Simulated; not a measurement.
# ZrC/YN/ZrC: conductance against the thickness of the layer

Wanted: T(E), the conductance and its decay constant for ZrC/YN/ZrC. Both electrodes are ZrC rock salt(111); the barrier is YN rock salt(111) (Y and Y faces). In the first transport cell, after relaxation, the nearest pair of electrode and barrier is C–Y at 2.27 Å, along the normal, at the lower face and C–Y at 2.27 Å, along the normal, at the upper one. All share a net of side 3.33 Å, which strains the lower electrode by +0.0 % and the barrier by -4.1 %, against typed lattice constants near PBE's. The first steps treat the bulk electrodes alone.

Program: an electronic-structure code. Level of theory: PBE DFT, plane waves, PAW files, in the first sound run; inputs show where later runs differ. Results are calculated unless marked as measured.

### Step 1. The starting structure

It takes space group Fm-3m (No. 225, cubic). Conventional cell: a = 4.710 Å, b = 4.710 Å, c = 4.710 Å, α = 90.00°, β = 90.00°, γ = 90.00°. Nearest to Zr lie 6 C at 2.35 Å. Nearest to C lie 6 Zr at 2.35 Å. Farther neighbours are not listed.

### Step 2. The strained electrode

The electrode is held to the junction's net and relaxed along the normal; its spacing is used for the ideal lead layers.

Input file input.yaml:

```yaml
crystal:
  lattice:
    - [3.33, 0.0, 0.0]
    - [-1.665, 2.8838645946, 0.0]
    - [0.0, 0.0, 8.1587702258]
  atoms:
    - { symbol: Zr, position: [0.0, 0.0, 0.0] }
    - { symbol: C, position: [0.3333333333, 0.6666666667, 0.1666666667] }
    - { symbol: Zr, position: [0.6666666667, 0.3333333333, 0.3333333333] }
    - { symbol: C, position: [0.0, 0.0, 0.5] }
    - { symbol: Zr, position: [0.3333333333, 0.6666666667, 0.6666666667] }
    - { symbol: C, position: [0.6666666667, 0.3333333333, 0.8333333333] }
kpoints:
  mp_grid: { grid: [12, 12, 4] }
scf:
  occupations: { method: fermi_dirac, width: 0.1 }
  max_iter: 150
hamiltonian:
  xc: pbe
relax:
  f_tol: 0.01
  max_steps: 40
  cell: { fix: [a, b, angles] }
```

Started as:

```
$ dft run input.yaml --threads 4 --pin off --max-ram 10240MiB --backend cpu --events-out ev --progress --plain --runs-dir out
```

Numbers of over 12 decimals in the logs are rounded to 6 here.

Log:

```text
Engine: dft, aarch64-unknown-linux-gnu
Pseudopotentials: kind: paw
Pseudopotential: Zr, paw, valence charge 12, recommended cutoff 420 eV (normal), Zr.paw
Pseudopotential: C, paw, valence charge 4, recommended cutoff 420 eV (normal), C.paw
Functional definition: PBE
  parameter kappa = 0.804
  parameter beta = 0.066725
  exchange = pbe_x(kappa = kappa, mu = beta*pi^2/3)
  correlation = pbe_c(beta = beta)
Crystal: 6 atoms, lattice volume = 78.351 Å³
Basis set: ecut = 420 eV, 1563 PW (Γ), exchange–correlation on 48×48×120 points (8 copies of the dense FFT grid, shifted against one another)
Bands: 30, of which v1, the nominal top of the filled ones, is band 24 counted from 1 (23 counted from 0)
Symmetry: 36 space group operations
Space group: R-3m (ITA 166), of the structure as read, at distance tolerance 4.3e-5 Å
k-points: 69 of 576
Non-local potential: Zr, projectors of the file, l = 0: 3, l = 1: 2, l = 2: 2, l = 3: 2
Non-local potential: C, projectors of the file, l = 0: 2, l = 1: 2, l = 2: 1
PAW form: soft (Blöchl's): semilocal exchange-correlation on the pseudo side does not see the compensation charge
PAW one-centre angular grid: Zr, 590 points (default); XC on 64 Gauss nodes
PAW one-centre angular grid: C, 110 points (default); XC on 64 Gauss nodes
Initial density: superposition of atomic densities (neutral atoms: chi_scale 0, normalization atom), corrected by the library's trained network
Initial wavefunctions: pseudopotential atomic-orbital guess
Functional: x = pbe(κ = 0.804, μ = 0.219515), c = pbe(β = 0.066725)
SCF iter   1: F=—  HF=-13309.503495 eV  |F-HF|=—  |Δ(HF+E_count)|=         —  Δρ=1.38e-3  dr2=1.43e-3  ethr=1.77e-3  ⟨swp⟩=4.2  Hψ=8009  notcnv=0
preconditioner: auto → Kerker (q_TF=auto, 2.514 Å⁻¹)  [metal: Δε(μ)=0.090 eV  Ē_g=16.613 eV  σ=0.100 eV  W_gap=0.22  n_scr=24 (ndim 8)  ℏωp=27.2 eV  f_vac=0.000  D(μ)=0.91/eV (n_scr^D=2)]
SCF iter   2: F=—  HF=-13309.501703 eV  |F-HF|=—  |Δ(HF+E_count)|=   1.79e-3  Δρ=5.48e-4  dr2=8.00e-5  ethr=2.99e-6  ⟨swp⟩=2.0  Hψ=4199  notcnv=0
SCF iter   3: F=—  HF=-13309.501772 eV  |F-HF|=—  |Δ(HF+E_count)|=   6.84e-5  Δρ=2.47e-4  dr2=1.41e-5  ethr=1.67e-7  ⟨swp⟩=2.0  Hψ=2618  notcnv=0
SCF iter   4: F=—  HF=-13309.501787 eV  |F-HF|=—  |Δ(HF+E_count)|=   1.52e-5  Δρ=2.69e-5  dr2=4.22e-7  ethr=2.93e-8  ⟨swp⟩=2.9  Hψ=3640  notcnv=0
iter 5 did not close the SCF: its close was put off for the readings that it lacked (scf_convergence_deferred on its scf_iter line)
SCF iter   5: F=-13309.501787 eV  HF=-13309.501787 eV  |F-HF|=7.98e-9  |Δ(HF+E_count)|=   1.74e-8  Δρ=9.15e-6  dr2=4.35e-8  ethr=8.80e-10  ⟨swp⟩=2.3  Hψ=3210  notcnv=0
SCF iter   6: F=-13309.501787 eV  HF=-13309.501787 eV  |F-HF|=3.07e-10  |Δ(HF+E_count)|=   1.52e-8  Δρ=1.54e-6  dr2=7.87e-10  ethr=9.06e-11  ⟨swp⟩=2.0  Hψ=6613  notcnv=0
SCF 1 converged in 6 iterations: F = -13309.501787 eV  dr2 = 7.87e-10
  greatest PAW one-centre occupation: 0.996 electrons in one spin orbital (limit 2), on the Zr atom at site 4 (counted from 0), in its partial waves of l = 0
relax step   1: F+E_penalty+E_count = -13309.50178707 eV  Δ(F+E_penalty+E_count) = +0.000e0 eV  max|allowed force component| = 5.857e-26 eV/Å  Δτ_max = 0.0000 Å  P = -0.108 GPa  Ω = 78.351 Å³  fix = [a, b, alpha, beta, gamma]  reactions: a -0.087, b -0.087 GPa  (6 SCF iters, dr2 threshold 1.00e-7 eV, accepted)
Crystal: 6 atoms, lattice volume = 78.276 Å³
Initial density: handed on by an earlier stage of this run
Initial wavefunctions: those handed on with the density
iter 1 solved again at ethr=5.61e-8 eV; its pass at ethr=3.10e-3 eV (dr2=2.69e-5 eV) is discarded
SCF iter   1: F=—  HF=-13309.501860 eV  |F-HF|=—  |Δ(HF+E_count)|=         —  Δρ=1.56e-4  dr2=2.28e-5  ethr=5.61e-8  ⟨swp⟩=2.0  Hψ=10192  notcnv=0
preconditioner: auto → Kerker (q_TF=auto, 2.515 Å⁻¹)  [metal: Δε(μ)=0.087 eV  Ē_g=16.614 eV  σ=0.100 eV  W_gap=0.21  n_scr=24 (ndim 8)  ℏωp=27.2 eV  f_vac=0.000  D(μ)=0.91/eV (n_scr^D=2)]
SCF iter   2: F=—  HF=-13309.501855 eV  |F-HF|=—  |Δ(HF+E_count)|=   5.83e-6  Δρ=4.54e-5  dr2=1.24e-6  ethr=4.75e-8  ⟨swp⟩=2.0  Hψ=2893  notcnv=0
SCF iter   3: F=—  HF=-13309.501854 eV  |F-HF|=—  |Δ(HF+E_count)|=   1.74e-7  Δρ=2.03e-5  dr2=2.27e-7  ethr=2.59e-9  ⟨swp⟩=2.3  Hψ=2703  notcnv=0
SCF iter   4: F=-13309.501854 eV  HF=-13309.501854 eV  |F-HF|=1.62e-10  |Δ(HF+E_count)|=   2.16e-8  Δρ=2.59e-6  dr2=4.69e-9  ethr=1.18e-10  ⟨swp⟩=4.0  Hψ=7283  notcnv=0
SCF 2 converged in 4 iterations: F = -13309.501854 eV  dr2 = 4.69e-9
relax step   2: F+E_penalty+E_count = -13309.50185440 eV  Δ(F+E_penalty+E_count) = -6.733e-5 eV  max|allowed force component| = 3.264e-27 eV/Å  Δτ_max = 0.0000 Å  P = +0.105 GPa  Ω = 78.276 Å³  energy of the carried Pulay correction = +9.224e-5 eV  fix = [a, b, alpha, beta, gamma]  (4 SCF iters, dr2 threshold 5.69e-8 eV, rejected (line search))
Crystal: 6 atoms, lattice volume = 78.323 Å³
iter 1 solved again at ethr=2.14e-8 eV; its pass at ethr=3.10e-3 eV (dr2=1.03e-5 eV) is discarded
SCF iter   1: F=—  HF=-13309.501836 eV  |F-HF|=—  |Δ(HF+E_count)|=         —  Δρ=9.75e-5  dr2=8.85e-6  ethr=2.14e-8  ⟨swp⟩=2.0  Hψ=10205  notcnv=0
preconditioner: auto → Kerker (q_TF=auto, 2.514 Å⁻¹)  [metal: Δε(μ)=0.086 eV  Ē_g=16.613 eV  σ=0.100 eV  W_gap=0.21  n_scr=24 (ndim 8)  ℏωp=27.2 eV  f_vac=0.000  D(μ)=0.91/eV (n_scr^D=2)]
SCF iter   2: F=—  HF=-13309.501834 eV  |F-HF|=—  |Δ(HF+E_count)|=   2.11e-6  Δρ=2.82e-5  dr2=4.59e-7  ethr=1.84e-8  ⟨swp⟩=2.0  Hψ=2893  notcnv=0
SCF iter   3: F=—  HF=-13309.501834 eV  |F-HF|=—  |Δ(HF+E_count)|=   3.83e-7  Δρ=1.24e-5  dr2=8.10e-8  ethr=9.57e-10  ⟨swp⟩=2.3  Hψ=2671  notcnv=0
SCF iter   4: F=—  HF=-13309.501834 eV  |F-HF|=—  |Δ(HF+E_count)|=   8.35e-9  Δρ=1.52e-6  dr2=1.64e-9  ethr=1.69e-10  ⟨swp⟩=2.9  Hψ=3823  notcnv=0
SCF iter   5: F=-13309.501834 eV  HF=-13309.501834 eV  |F-HF|=0.00e0  |Δ(HF+E_count)|=  1.95e-10  Δρ=3.00e-7  dr2=4.97e-11  ethr=1.00e-12  ⟨swp⟩=3.1  Hψ=8509  notcnv=0
SCF 3 converged in 5 iterations: F = -13309.501834 eV  dr2 = 4.97e-11
relax step   3: F+E_penalty+E_count = -13309.50183405 eV  Δ(F+E_penalty+E_count) = -4.697e-5 eV  max|allowed force component| = 1.996e-28 eV/Å  Δτ_max = 0.0000 Å  P = -0.030 GPa  Ω = 78.323 Å³  energy of the carried Pulay correction = +3.402e-5 eV  fix = [a, b, alpha, beta, gamma]  reactions: a -0.044, b -0.044 GPa  (5 SCF iters, accepted)
Initial wavefunctions: pseudopotential atomic-orbital guess (no wavefunctions were taken with the density)
iter 1 solved again at ethr=3.94e-8 eV; its pass at ethr=3.10e-3 eV (dr2=1.89e-5 eV) is discarded
SCF iter   1: F=—  HF=-13309.501774 eV  |F-HF|=—  |Δ(HF+E_count)|=         —  Δρ=2.17e-6  dr2=5.09e-10  ethr=3.94e-8  ⟨swp⟩=3.3  Hψ=13596  notcnv=0
eigensolver tolerance schedule: the retry pair's looser diagonalisation over-reported the residual by 37145.38 of it (diagonalisation noise at 0.89 of the residual, at the tolerance the schedule requests for it); recorded, not acted on — ethr = c·dr2/N_el stays at c = 1.0e-1
SCF iter   2: F=—  HF=-13309.501774 eV  |F-HF|=—  |Δ(HF+E_count)|=   8.95e-7  Δρ=1.20e-6  dr2=1.47e-10  ethr=1.06e-12  ⟨swp⟩=3.4  Hψ=4489  notcnv=0
SCF iter   3: F=-13309.501774 eV  HF=-13309.501774 eV  |F-HF|=1.82e-12  |Δ(HF+E_count)|=  5.44e-10  Δρ=1.17e-7  dr2=2.50e-12  ethr=1.00e-12  ⟨swp⟩=4.0  Hψ=6499  notcnv=0
SCF 4 converged in 3 iterations: F = -13309.501774 eV  dr2 = 2.50e-12
relax step   4: F+E_penalty+E_count = -13309.50177358 eV  Δ(F+E_penalty+E_count) = +6.046e-5 eV  max|allowed force component| = 4.289e-27 eV/Å  Δτ_max = 0.0000 Å  P = -0.030 GPa  Ω = 78.323 Å³  fix = [a, b, alpha, beta, gamma]  reactions: a -0.045, b -0.045 GPa  stress off target by 1.43e-3 GPa on what of the cell is left free  SCF on the basis re-selected at this cell (its energy is not comparable with the rows above)  (3 SCF iters)
basis re-selected at this cell: Δ(F+E_penalty+E_count) = +6.046e-5 eV, ΔP = -0.001 GPa vs the last step (what re-selecting the basis moved, of the pressure what is left beyond the Pulay correction that the steps carried, after the strain that the cell walked since its last selection, with what the two solves' SCF thresholds leave and, on support functions, any second-order correction that the steps lacked; it is no m [...]
SCF converged after 3 iterations
Free energy (F): -13309.501774 eV
Harris-Foulkes:  -13309.501774 eV  (|F-HF|=1.82e-12)
Internal energy: -13309.470842 eV  (E = F + TS)
E sigma→0 (E₀):  -13309.486308 eV
Entropy (-TS):   -0.030932 eV (-5.155 meV/atom)
Fermi energy:    14.786617 eV
--- Per-component energies (eV) ---
  E_band       = -150.969471
  E_kinetic    = 1266.574692
  E_local      = -1792.846404  (includes V_loc(G=0)·N_el)
  E_nonlocal   = 313.140960
  E_hartree    = 538.134614
  E_xc         = -633.987875
  E_vxc        = -757.912926  (∫ρ·V_xc dr)
  E_paw        = -9155.955961  (= ΣΔE_a)
  E_vpaw       = -256.195137  (= ΣTr[D̂ρ^β])
  E_aug_tail   = 0.000102  (compensation charges beyond the density's cutoff)
  E_ewald      = -3844.530970
  E_smearing   = -0.030932  (= −TS)
  E_closure    = 0.000000  (closes the sum)
  Σ components = -13309.501774   (vs F -13309.501774, Δ=0.00e0)
--- Forces (eV/Å), atoms counted from 1 ---
  atom   1  Zr    -0.00000000     0.00000000     0.00000000
  atom   2  C      0.00000000     0.00000000     0.00000000
  atom   3  Zr    -0.00000000    -0.00000000    -0.00000000
  atom   4  C      0.00000000    -0.00000000     0.00000000
  atom   5  Zr    -0.00000000     0.00000000     0.00000000
  atom   6  C      0.00000000     0.00000000     0.00000000
  max |Σ_I F_I| component: 3.97e-27 eV/Å
--- Stress (GPa, compression-positive) ---
       -0.044866       0.000000      -0.000000
       -0.000000      -0.044866      -0.000000
       -0.000000      -0.000000      -0.001429
  P = ⅓ Tr σ = -0.0304 GPa (-0.304 kbar)
--- Relaxed structure (3 steps of the walk, 2 accepted, 1 SCFs on fresh bases) ---
  F+E_penalty+E_count = -13309.50177358 eV   max|allowed force component| = 4.289e-27 eV/Å   (the final SCF, on the basis selected at the relaxed cell)
  cell:  # Å, volume = 78.3234 Å³
    - [3.330000, 0, 0]
    - [-1.665000, 2.883865, 0]
    - [0, 0, 8.155906]
  atoms:
    - { symbol: Zr, position: [0, 0, 0] }
    - { symbol: C, position: [0.333333, 0.666667, 0.166667] }
    - { symbol: Zr, position: [0.666667, 0.333333, 0.333333] }
    - { symbol: C, position: [0, 0, 0.500000] }
    - { symbol: Zr, position: [0.333333, 0.666667, 0.666667] }
    - { symbol: C, position: [0.666667, 0.333333, 0.833333] }
```

Run time: 7.1 s. Hardware: 4 threads of Arm Neoverse V2, shared host; peak memory 0.47 GiB.

Little changed from the start: no atom moved by 0.005 Å and no cell edge by 0.1 %.

Numbers from this step:

```yaml
free_energy: -13309.5018 eV
fermi_energy: 14.79 eV
pressure: -0.03039 GPa
```

(Continued in part 2 of 6.)

[Logs are printed without paths, hosts, clocks, repeated set-up lines and the standing remarks that a program may print on its own settings, such as how far it seeks lower states.]

[Hosts, paths, dates, database ids (printed as entryN), source tags and the programs' standing remarks are cut or masked in the printed files.]
